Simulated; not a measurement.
# Li2O (111) on Al(111): work function and capacitance, part 2 of 6

Aim: how a film of Li2O (111) changes the work function of Al(111), and how thick it looks to a field.

Plane-wave DFT, PBE-D3(BJ), built-in PAW.

So far, work function, upper face (eV): step 2 (the bare metal) 4.06.

## Step 3: Film on the metal, relaxed, 25 atoms, units 1

System of this step: 1 unit of Li2O (111) on Al(111). The cell holds 25 atoms: 16 Al, 6 Li and 3 O. Its edges and angles: a = 5.658 Å, b = 5.658 Å, c = 28.509 Å, α = 90.0°, β = 90.0°, γ = 120.0°. Regions: metal, 16 atoms (16 Al); film, 9 atoms (6 Li and 3 O). Vacuum lies along c.

The structure is relaxed first, because levels and dipoles at a surface follow the positions of the outer atoms.

Input file input.yaml:

```yaml
crystal:
  lattice:
    - [5.6583213099, 0.0, 0.0]
    - [-2.8291606562, 4.9002499864, 0.0]
    - [0.0, 0.0, 28.5086761203]
  atoms:
    - { symbol: Al, position: [0.0, 0.0, 0.3156933686] }
    - { symbol: Al, position: [0.0, 0.5, 0.3156933686] }
    - { symbol: Al, position: [0.5, 0.0, 0.3156933686] }
    - { symbol: Al, position: [0.5, 0.5, 0.3156933686] }
    - { symbol: Al, position: [0.33333333, 0.16666667, 0.3985149042] }
    - { symbol: Al, position: [0.33333333, 0.66666667, 0.3985149042] }
    - { symbol: Al, position: [0.83333333, 0.16666667, 0.3985149042] }
    - { symbol: Al, position: [0.83333333, 0.66666667, 0.3985149042] }
    - { symbol: Al, position: [0.16666667, 0.33333333, 0.4813364397] }
    - { symbol: Al, position: [0.16666667, 0.83333333, 0.4813364397] }
    - { symbol: Al, position: [0.66666667, 0.33333333, 0.4813364397] }
    - { symbol: Al, position: [0.66666667, 0.83333333, 0.4813364397] }
    - { symbol: Al, position: [0.0, 0.0, 0.5641579753] }
    - { symbol: Al, position: [0.0, 0.5, 0.5641579753] }
    - { symbol: Al, position: [0.5, 0.0, 0.5641579753] }
    - { symbol: Al, position: [0.5, 0.5, 0.5641579753] }
    - { symbol: Li, position: [0.1666666667, 0.3333333333, 0.6375251142] }
    - { symbol: Li, position: [0.4999999967, 3.3e-09, 0.6375251142] }
    - { symbol: Li, position: [0.8333333367, 0.6666666633, 0.6375251142] }
    - { symbol: O, position: [0.1666666667, 0.6666666733, 0.6609158728] }
    - { symbol: O, position: [0.4999999967, 0.3333333433, 0.6609158728] }
    - { symbol: O, position: [0.8333333367, 3.3e-09, 0.6609158728] }
    - { symbol: Li, position: [0.1666666667, 3.3e-09, 0.6843066314] }
    - { symbol: Li, position: [0.4999999967, 0.6666666733, 0.6843066314] }
    - { symbol: Li, position: [0.8333333367, 0.3333333333, 0.6843066314] }
kpoints:
  mp_grid: { grid: [6, 6, 1] }
hamiltonian:
  xc: pbe
  dispersion: d3bj
scf:
  occupations: { method: fermi_dirac, width: 0.1 }
  convergence: { dr2_threshold: 1.0e-09 }
efield:
  axis: 3
  dipole_correction: true
  ramp_position: 0.97
  ramp_width: 0.06
relax:
  f_tol: 0.005
  max_steps: 90
  constraints: [{ sites: [0, 1, 2, 3, 4, 5, 6, 7] }]
output:
  write_potential: true
  write_density: true
  volumetric_format: npy
```

Command:

```console
dft run input.yaml --threads 4 --pin off --max-ram 8192MiB --backend cpu --events-out ev --progress --plain --runs-dir out
```

Numbers of over 12 decimals in the logs are rounded to 6 here.

The log of the run:

```text
[...]
Crystal: 25 atoms, lattice volume = 790.465 Å³
Basis set: ecut = 420 eV, 15479 PW (Γ), exchange–correlation on 80×80×384 points (8 copies of the dense FFT grid, shifted against one another)
Bands: 67, of which v1, the nominal top of the filled ones, is band 42 counted from 1 (41 counted from 0)
Symmetry: 3 space group operations
[...]
k-points: 8 of 36 (time reversal used)
[...]
SCF iter   1: F=—  HF=-11540.111969 eV  |F-HF|=—  |Δ(HF+E_count)|=         —  Δρ=1.65e-3  dr2=1.67e-1  ethr=1.77e-3  p=0.272 e·Å  D=6.22e-2 V/Å  ΔV_dip=-1.77 eV  dr2_dipole=1.19e-2  V_vac-E_F(+/−)=2.22/3.99 eV  ⟨swp⟩=10.9  Hψ=3276  notcnv=0  defer=16
[...]
SCF iter   9: F=-11540.105549 eV  HF=-11540.105549 eV  |F-HF|=4.55e-10  |Δ(HF+E_count)|=   1.37e-8  Δρ=1.70e-7  dr2=5.54e-10  ethr=1.19e-12  p=0.295 e·Å  D=6.75e-2 V/Å  ΔV_dip=-1.92 eV  dr2_dipole=1.93e-12  V_vac-E_F(+/−)=2.11/4.03 eV  ⟨swp⟩=8.8  Hψ=2862  notcnv=0
SCF 1 converged in 9 iterations: F = -11540.105549 eV  dr2 = 5.54e-10
[...]
relax step   1: F+E_penalty+E_count = -11540.10554880 eV  Δ(F+E_penalty+E_count) = +0.000e0 eV  max|allowed force component| = 3.078e0 eV/Å  Δτ_max = 0.0000 Å  (9 SCF iters, accepted)
[...]
SCF iter  10: F=-11540.754730 eV  HF=-11540.754730 eV  |F-HF|=5.46e-11  |Δ(HF+E_count)|=   2.62e-9  Δρ=5.70e-8  dr2=1.40e-10  ethr=1.19e-12  p=0.227 e·Å  D=5.20e-2 V/Å  ΔV_dip=-1.48 eV  dr2_dipole=2.03e-12  V_vac-E_F(+/−)=2.50/3.99 eV  ⟨swp⟩=8.0  Hψ=2606  notcnv=0
SCF 2 converged in 10 iterations: F = -11540.754730 eV  dr2 = 1.40e-10
[...]
relax step   2: F+E_penalty+E_count = -11540.75472976 eV  Δ(F+E_penalty+E_count) = -6.492e-1 eV  max|allowed force component| = 1.566e0 eV/Å  Δτ_max = 0.1917 Å  (10 SCF iters, accepted)
[...]
SCF iter  10: F=-11541.038205 eV  HF=-11541.038205 eV  |F-HF|=2.06e-10  |Δ(HF+E_count)|=   3.64e-9  Δρ=7.64e-8  dr2=5.57e-11  ethr=1.19e-12  p=0.170 e·Å  D=3.89e-2 V/Å  ΔV_dip=-1.11 eV  dr2_dipole=2.22e-12  V_vac-E_F(+/−)=2.87/3.98 eV  ⟨swp⟩=8.0  Hψ=2629  notcnv=0
SCF 3 converged in 10 iterations: F = -11541.038205 eV  dr2 = 5.57e-11
relax step   3: F+E_penalty+E_count = -11541.03820518 eV  Δ(F+E_penalty+E_count) = -2.835e-1 eV  max|allowed force component| = 2.904e-1 eV/Å  Δτ_max = 0.1671 Å  (10 SCF iters, accepted)
[...]
relax step   4: F+E_penalty+E_count = -11541.06606217 eV  Δ(F+E_penalty+E_count) = -2.786e-2 eV  max|allowed force component| = 1.365e-1 eV/Å  Δτ_max = 0.2000 Å  (10 SCF iters, accepted)
[...]
relax step   5: F+E_penalty+E_count = -11541.06447050 eV  Δ(F+E_penalty+E_count) = +1.592e-3 eV  max|allowed force component| = 9.120e-2 eV/Å  Δτ_max = 0.1060 Å  (9 SCF iters, rejected (line search))
[...]
relax step   6: F+E_penalty+E_count = -11541.07471102 eV  Δ(F+E_penalty+E_count) = -8.649e-3 eV  max|allowed force component| = 1.973e-2 eV/Å  Δτ_max = 0.0401 Å  (9 SCF iters, accepted)
SCF iter   1: F=—  HF=-11541.074835 eV  |F-HF|=—  |Δ(HF+E_count)|=         —  Δρ=1.01e-4  dr2=2.35e-4  ethr=1.04e-6  p=0.160 e·Å  D=3.67e-2 V/Å  ΔV_dip=-1.05 eV  dr2_dipole=2.20e-9  V_vac-E_F(+/−)=2.96/4.00 eV  ⟨swp⟩=2.1  Hψ=1005  notcnv=0  defer=54
[...]
SCF iter   7: F=-11541.074819 eV  HF=-11541.074819 eV  |F-HF|=6.40e-10  |Δ(HF+E_count)|=   4.08e-9  Δρ=8.41e-8  dr2=1.24e-10  ethr=1.19e-12  p=0.160 e·Å  D=3.67e-2 V/Å  ΔV_dip=-1.05 eV  dr2_dipole=2.71e-12  V_vac-E_F(+/−)=2.96/4.01 eV  ⟨swp⟩=8.0  Hψ=2703  notcnv=0
SCF 7 converged in 7 iterations: F = -11541.074819 eV  dr2 = 1.24e-10
[...]
relax step   7: F+E_penalty+E_count = -11541.07481916 eV  Δ(F+E_penalty+E_count) = -1.081e-4 eV  max|allowed force component| = 2.107e-3 eV/Å  Δτ_max = 0.0035 Å  (7 SCF iters, accepted)
NSCF: frozen V_eff on 8 k-points
the band table was solved once a step of the walk had ended and its energy, with any forces and stress, was formed, with the checks that follow a solve (3621 applications of the Hamiltonian). They found nothing against the state; the energy, forces and stress were not computed again (output.eigenvalues in the input reference)
WARN: The output density's exchange-correlation potential varies sharply where the density is thin. Do not read a vacuum level from v_tot or v_xc, or from such a field of the output density. On a cell that repeats whose density bears no net charge and no dipole along the vacuum's axis use v_es (v_loc + v_h of the components); under efield.dipole_correction with no amplitude use v_es + v_field, which holds any externa [...]
SCF converged after 7 iterations
Free energy (F): -11541.074819 eV
[...]
Internal energy: -11540.828054 eV  (E = F + TS)
E sigma→0 (E₀):  -11540.951437 eV
Entropy (-TS):   -0.246765 eV (-9.871 meV/atom)
Fermi energy:    1.070798 eV
Dipole field:    D = 0.036672 V/Å  (p = 0.160198 e·Å, saw-weighted, corrected)
Work function:   Φ+ = 2.9604 eV   Φ− = 4.0058 eV
[...]
--- Forces (eV/Å), atoms counted from 1 ---
  atom   1  Al    -0.00453928    -0.00597293     0.11845616
  atom   2  Al    -0.00290307     0.00691759     0.11845616
  atom   3  Al    -0.00000000    -0.00000000     0.09995617
  atom   4  Al     0.00744234    -0.00094467     0.11845616
  atom   5  Al     0.00461074     0.00766213    -0.09177753
  atom   6  Al    -0.00894097     0.00016196    -0.09177753
  atom   7  Al     0.00433023    -0.00782408    -0.09177753
  atom   8  Al    -0.00000000    -0.00000000    -0.18359084
  atom   9  Al     0.00000000     0.00000000     0.00059296
  atom  10  Al     0.00026497     0.00050706     0.00037490
  atom  11  Al     0.00030664    -0.00048300     0.00037490
  atom  12  Al    -0.00057161    -0.00002406     0.00037490
  atom  13  Al    -0.00009679     0.00037743     0.00035624
  atom  14  Al     0.00037526    -0.00010490     0.00035624
  atom  15  Al    -0.00000000     0.00000000     0.00113132
  atom  16  Al    -0.00027847    -0.00027253     0.00035624
  atom  17  Li    -0.00000000     0.00000000    -0.00000172
  atom  18  Li    -0.00000000     0.00000000     0.00126679
  atom  19  Li    -0.00000000     0.00000000     0.00030517
  atom  20  O      0.00107362     0.00181358    -0.00095458
  atom  21  O      0.00103379    -0.00183657    -0.00095458
  atom  22  O     -0.00210742     0.00002300    -0.00095458
  atom  23  Li     0.00085596     0.00005088     0.00031621
  atom  24  Li    -0.00047204     0.00071584     0.00031621
  atom  25  Li    -0.00038392    -0.00076672     0.00031621
  max |Σ_I F_I| component: 2.59e-5 eV/Å
--- Band table (eV; the first three rows and the last of 8) ---
  k-point 0: bands = [... 38 lower, -0.5153, -0.1794, -0.1794, 0.6453, 0.8945, 1.0241, 1.0390, 1.0390, ... 21 higher]
  k-point 1: bands = [... 38 lower, -0.2506, -0.1075, -0.0438, 0.3225, 0.4672, 0.8033, 0.9142, 1.5638, ... 21 higher]
  k-point 2: bands = [... 38 lower, 0.1617, 0.2133, 0.7267, 1.2295, 1.3301, 1.3465, 1.7633, 1.8815, ... 21 higher]
  k-point 7: bands = [... 38 lower, -0.1963, 0.3915, 0.4049, 1.4867, 2.2149, 2.2658, 2.3416, 2.9478, ... 21 higher]
--- Relaxed structure (7 steps of the walk, 6 accepted, 0 SCFs on fresh bases) ---
  F+E_penalty+E_count = -11541.07481916 eV   max|allowed force component| = 2.107e-3 eV/Å
  atoms:
    - { symbol: Al, position: [-3.404683942231204e-17, 2.4066840601745654e-19, 0.3156933686] }
    - { symbol: Al, position: [-5.551115123125783e-17, 0.5, 0.3156933686] }
    - { symbol: Al, position: [0.500000, 3.7248102422325906e-17, 0.3156933686] }
    - { symbol: Al, position: [0.500000, 0.500000, 0.3156933686] }
    - { symbol: Al, position: [0.333333, 0.166667, 0.3985149042] }
    - { symbol: Al, position: [0.333333, 0.666667, 0.3985149042] }
    - { symbol: Al, position: [0.833333, 0.166667, 0.3985149042] }
    - { symbol: Al, position: [0.833333, 0.666667, 0.3985149042] }
    - { symbol: Al, position: [0.166667, 0.333333, 0.478590] }
    - { symbol: Al, position: [0.162916, 0.831801, 0.477872] }
    - { symbol: Al, position: [0.668884, 0.337084, 0.477872] }
    - { symbol: Al, position: [0.668199, 0.831116, 0.477872] }
    - { symbol: Al, position: [-0.00517112, 0.00020535, 0.561078] }
    - { symbol: Al, position: [0.00537647, 0.505171, 0.561078] }
    - { symbol: Al, position: [0.500000, 3.7248102422325906e-17, 0.554393] }
    - { symbol: Al, position: [0.499795, 0.494624, 0.561078] }
    - { symbol: Li, position: [0.166667, 0.333333, 0.650108] }
    - { symbol: Li, position: [0.500000, -1.5254693824186594e-17, 0.651035] }
    - { symbol: Li, position: [0.833333, 0.666667, 0.650018] }
    - { symbol: O, position: [0.165380, 0.665540, 0.673775] }
    - { symbol: O, position: [0.500161, 0.334620, 0.673775] }
    - { symbol: O, position: [0.834460, -0.000160578, 0.673775] }
    - { symbol: Li, position: [0.165096, -0.000170953, 0.694535] }
    - { symbol: Li, position: [0.500171, 0.665267, 0.694535] }
    - { symbol: Li, position: [0.834733, 0.334904, 0.694535] }
```

It took 4.8 min on 4 threads of AMD EPYC (Zen 3), shared host; peak memory 1.5 GiB.

Relaxation path:

```csv
step,energy less that of the first step (eV),largest force component (eV/Å)
1,0.0000,3.0783
2,-0.6492,1.5664
3,-0.9327,0.2904
4,-0.9605,0.1365
5,-0.9589,0.0912
6,-0.9692,0.0197
7,-0.9693,0.0021
```

Relaxation step 5 was tried and not accepted.

The run keeps the 3 symmetry operations that it works with, so distortions that break them were not tested.

The atoms that moved most (Å):

```csv
atom,dx,dy,dz,length
Li18,0.000,0.000,0.385,0.385
O20,-0.004,-0.006,0.367,0.367
O22,0.007,-0.001,0.367,0.367
O21,-0.003,0.006,0.367,0.367
Li17,0.000,0.000,0.359,0.359
Li19,0.000,0.000,0.356,0.356
Li24,0.005,-0.007,0.292,0.292
Li23,-0.008,-0.001,0.292,0.292
```

This step gave:

| Property | Result |
| --- | --- |
| energy at zero smearing | -11540.9514 eV |
| work function, upper face | 2.960 eV |
| work function, lower face | 4.006 eV |
| dipole along the normal | 0.1602 e·Å |
| step between the vacuum levels | -1.045 eV |

Running mean over 2.361 and then 2.667 Å of the planar mean; the ramp of the sawtooth is left out. The electron's electrostatic potential energy less the Fermi level by z:

```csv
z (Å),electron's electrostatic potential energy less the Fermi level (eV)
4,4.00
5,3.97
6,3.62
7,1.87
8,-1.12
9,-3.67
10,-4.62
11,-4.78
12,-4.91
13,-4.94
14,-4.87
15,-4.72
16,-3.84
17,-2.36
18,-1.76
19,-1.91
20,-0.978
21,1.11
22,2.58
23,2.93
24,2.96
25,2.96
```

The relaxation took 7 steps and lowered the energy by 0.97 eV; the largest force on the free atoms ends at 0.0021 eV/Å.

The work function is now 2.96 eV, -1.10 eV from the bare metal.

## Step 4: Atoms held, 25 atoms, units 1, field 0.1 V/Å

A sawtooth potential applies the field, turning back in the middle of the vacuum. With the dipole correction the typed value is the field outside the slab. The induced dipole is small, so the SCF threshold is tight.

Input file input.yaml:

```yaml
crystal:
  lattice:
    - [5.6583213037, 7.0e-10, 0.0]
    - [-2.8291606525, 4.9002499914, 0.0]
    - [0.0, 0.0, 28.5086761203]
  atoms:
    - { symbol: Al, position: [0.0, 0.0, 0.3156933686] }
    - { symbol: Al, position: [0.0, 0.5, 0.3156933686] }
    - { symbol: Al, position: [0.5, 0.0, 0.3156933686] }
    - { symbol: Al, position: [0.5, 0.5, 0.3156933686] }
    - { symbol: Al, position: [0.3333333333, 0.1666666667, 0.3985149042] }
    - { symbol: Al, position: [0.3333333333, 0.6666666667, 0.3985149042] }
    - { symbol: Al, position: [0.8333333333, 0.1666666667, 0.3985149042] }
    - { symbol: Al, position: [0.8333333333, 0.6666666667, 0.3985149042] }
    - { symbol: Al, position: [0.1666666667, 0.3333333333, 0.4785902971] }
    - { symbol: Al, position: [0.1629161851, 0.8318006246, 0.4778720104] }
    - { symbol: Al, position: [0.6688844395, 0.3370838149, 0.4778720104] }
    - { symbol: Al, position: [0.6681993754, 0.8311155605, 0.4778720104] }
    - { symbol: Al, position: [-0.0051711195, 0.0002053496, 0.5610781769] }
    - { symbol: Al, position: [0.0053764691, 0.5051711195, 0.5610781769] }
    - { symbol: Al, position: [0.5, 0.0, 0.554392968] }
    - { symbol: Al, position: [0.4997946504, 0.4946235309, 0.5610781769] }
    - { symbol: Li, position: [0.1666666667, 0.3333333333, 0.6501075536] }
    - { symbol: Li, position: [0.5, 0.0, 0.6510348581] }
    - { symbol: Li, position: [0.8333333333, 0.6666666667, 0.6500180347] }
    - { symbol: O, position: [0.1653795427, 0.6655401207, 0.673774771] }
    - { symbol: O, position: [0.500160578, 0.3346204573, 0.673774771] }
    - { symbol: O, position: [0.8344598793, -0.000160578, 0.673774771] }
    - { symbol: Li, position: [0.1650960835, -0.0001709526, 0.6945348488] }
    - { symbol: Li, position: [0.5001709526, 0.6652670362, 0.6945348488] }
    - { symbol: Li, position: [0.8347329638, 0.3349039165, 0.6945348488] }
kpoints:
  mp_grid: { grid: [6, 6, 1] }
hamiltonian:
  xc: pbe
  dispersion: d3bj
scf:
  occupations: { method: fermi_dirac, width: 0.1 }
  convergence: { dr2_threshold: 1.0e-10 }
efield:
  axis: 3
  dipole_correction: true
  ramp_position: 0.9744
  ramp_width: 0.0638
  amplitude: 0.1
output:
  write_potential: true
  write_density: true
  volumetric_format: npy
```

The log of the run:

```text
[...]
Crystal: 25 atoms, lattice volume = 790.465 Å³
Basis set: ecut = 420 eV, 15479 PW (Γ)
Bands: 67, of which v1, the nominal top of the filled ones, is band 42 counted from 1 (41 counted from 0)
Symmetry: 3 space group operations
[...]
k-points: 8 of 36 (time reversal used)
[...]
SCF iter   1: F=—  HF=-11555.662929 eV  |F-HF|=—  |Δ(HF+E_count)|=         —  Δρ=5.72e-2  dr2=7.12e1  ethr=3.10e-3  p=0.215 e·Å  D=4.93e-2 V/Å  ΔV_dip=-1.41 eV  dr2_dipole=1.66e1  V_vac-E_F(+/−)=7.60/6.40 eV  ⟨swp⟩=11.8  Hψ=3393  notcnv=0  defer=15
[...]
SCF iter  16: F=-11541.101461 eV  HF=-11541.101461 eV  |F-HF|=0.00e0  |Δ(HF+E_count)|=  9.09e-12  Δρ=2.91e-8  dr2=1.04e-11  ethr=1.00e-12  p=0.362 e·Å  D=8.28e-2 V/Å  ΔV_dip=-2.36 eV  dr2_dipole=4.43e-13  V_vac-E_F(+/−)=3.64/3.39 eV  ⟨swp⟩=25.5  Hψ=3349  notcnv=0
SCF 1 converged in 16 iterations: F = -11541.101461 eV  dr2 = 1.04e-11
[...]
SCF converged after 16 iterations
Free energy (F): -11541.101461 eV
[...]
Internal energy: -11540.854391 eV  (E = F + TS)
E sigma→0 (E₀):  -11540.977926 eV
Entropy (-TS):   -0.247070 eV (-9.883 meV/atom)
Fermi energy:    1.039570 eV
Dipole field:    D = 0.082798 V/Å  (p = 0.361696 e·Å, saw-weighted, corrected)
Work function:   not extracted (applied field tilts the vacuum); planar V_es + V_field profile in the machine report
[...]
--- Band table (eV; the first three rows and the last of 8) ---
  k-point 0: bands = [... 38 lower, -0.5213, -0.1770, -0.1770, 0.6151, 0.8628, 0.9928, 1.0084, 1.0084, ... 21 higher]
  k-point 1: bands = [... 38 lower, -0.2482, -0.1363, -0.0703, 0.2918, 0.4385, 0.7721, 0.8833, 1.5320, ... 21 higher]
  k-point 2: bands = [... 38 lower, 0.1343, 0.1861, 0.6962, 1.1966, 1.2988, 1.3155, 1.7321, 1.8495, ... 21 higher]
  k-point 7: bands = [... 38 lower, -0.2136, 0.3617, 0.3732, 1.4558, 2.1807, 2.2315, 2.3066, 2.9172, ... 21 higher]
```

Elapsed: 2 min, on 4 threads; peak memory 1.5 GiB.

This step gave:

- energy at zero smearing: -11540.9779 eV
- dipole along the normal: 0.3617 e·Å

The dipole is 0.362 e·Å.

## Step 5: Single point, 25 atoms, units 1, field -0.1 V/Å

Edit input.yaml of step 4 so:

```diff
@@ -44,3 +44,3 @@
   ramp_width: 0.0638
-  amplitude: 0.1
+  amplitude: -0.1
 output:
```

The log of the run:

```text
[...]
Crystal: 25 atoms, lattice volume = 790.465 Å³
Basis set: ecut = 420 eV, 15479 PW (Γ)
Bands: 67, of which v1, the nominal top of the filled ones, is band 42 counted from 1 (41 counted from 0)
Symmetry: 3 space group operations
[...]
k-points: 8 of 36 (time reversal used)
[...]
SCF iter   1: F=—  HF=-11555.634736 eV  |F-HF|=—  |Δ(HF+E_count)|=         —  Δρ=5.72e-2  dr2=7.09e1  ethr=3.10e-3  p=-0.216 e·Å  D=-4.94e-2 V/Å  ΔV_dip=1.41 eV  dr2_dipole=1.60e1  V_vac-E_F(+/−)=6.38/7.59 eV  ⟨swp⟩=12.0  Hψ=3347  notcnv=0  defer=18
[...]
SCF iter  16: F=-11541.069434 eV  HF=-11541.069434 eV  |F-HF|=3.27e-11  |Δ(HF+E_count)|=  1.27e-11  Δρ=6.25e-8  dr2=5.47e-11  ethr=1.00e-12  p=-0.042 e·Å  D=-9.53e-3 V/Å  ΔV_dip=0.27 eV  dr2_dipole=1.89e-12  V_vac-E_F(+/−)=2.22/4.57 eV  ⟨swp⟩=24.9  Hψ=3869  notcnv=0
SCF 1 converged in 16 iterations: F = -11541.069434 eV  dr2 = 5.47e-11
[...]
SCF converged after 16 iterations
Free energy (F): -11541.069434 eV
[...]
Internal energy: -11540.822955 eV  (E = F + TS)
E sigma→0 (E₀):  -11540.946194 eV
Entropy (-TS):   -0.246479 eV (-9.859 meV/atom)
Fermi energy:    1.113268 eV
Dipole field:    D = -0.009527 V/Å  (p = -0.041617 e·Å, saw-weighted, corrected)
Work function:   not extracted (applied field tilts the vacuum); planar V_es + V_field profile in the machine report
[...]
--- Band table (eV; the first three rows and the last of 8) ---
  k-point 0: bands = [... 38 lower, -0.4976, -0.1709, -0.1709, 0.6864, 0.9374, 1.0667, 1.0810, 1.0810, ... 21 higher]
  k-point 1: bands = [... 38 lower, -0.2363, -0.0673, -0.0056, 0.3645, 0.5073, 0.8454, 0.9563, 1.6069, ... 21 higher]
  k-point 2: bands = [... 38 lower, 0.2006, 0.2521, 0.7685, 1.2734, 1.3727, 1.3888, 1.8058, 1.9247, ... 21 higher]
  k-point 7: bands = [... 38 lower, -0.1672, 0.4326, 0.4478, 1.5288, 2.2601, 2.3112, 2.3878, 2.9896, ... 21 higher]
```

It took 1.7 min on 4 threads; peak memory 1.5 GiB; 4.6 min of CPU time.

This step gave:

```yaml
energy_at_zero_smearing: -11540.9462 eV
dipole_along_the_normal: -0.04162 e·Å
```

The dipole is -0.0416 e·Å.

[end of part 2 of 6]

[Logs are printed without paths, hosts, clocks, repeated set-up lines and the standing remarks that a program may print on its own settings, such as how far it seeks lower states.]

[Hosts, paths, dates, database ids (printed as entryN), source tags and the programs' standing remarks are cut or masked in the printed files.]

[Maps of the electrostatic potential energy from the program leave out the sawtooth potential of an applied field or a dipole correction, so their vacuum need not be flat; planar profiles and work functions include it.]
